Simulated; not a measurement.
Records of electronic-structure calculations.

**Nb wire along [100], 13 atoms a period: bands along the axis**

The cell holds 13 atoms: 13 Nb. Cell: a = 13.420 Å, b = 13.420 Å, c = 3.257 Å, α = 90.0°, β = 90.0°, γ = 90.0°. Vacuum lies along a and b. The structure's axis is c.

```yaml
method: DFT PBE, plane waves, PAW; relaxation of a wire's period; PAW set soft_1 (and 1 further level or step)
program: unnamed code
settings_of_one_run: cutoff 420 eV, 1×1×25 k-mesh, Fermi-Dirac occupations, smearing width 0.05 eV, PAW set soft 1
cost: 2 runs, 3.2 min in all on 4 threads of Arm Neoverse V1, shared host (the runs of this entry)
notes: Values taken over the cell’s volume include its vacuum.
cell_length_pbe: 3.257 Å
ballistic_conductance_by_band_crossings_a_lower_bound_pbe: 8 G₀
```

Under PBE the cell's length is 3.26 Å, and the bands cross the Fermi level 8 times between Γ and Z, which gives a perfect wire at least 8 G₀ (opposite crossings within one step of the path cancel in such a count). No spin was allowed, though thin wires with open d shells can turn magnetic.

[Logs are printed without paths, hosts, clocks, repeated set-up lines and the standing remarks that a program may print on its own settings, such as how far it seeks lower states.]

[Hosts, paths, dates, database ids (printed as entryN), source tags and the programs' standing remarks are cut or masked in the printed files.]
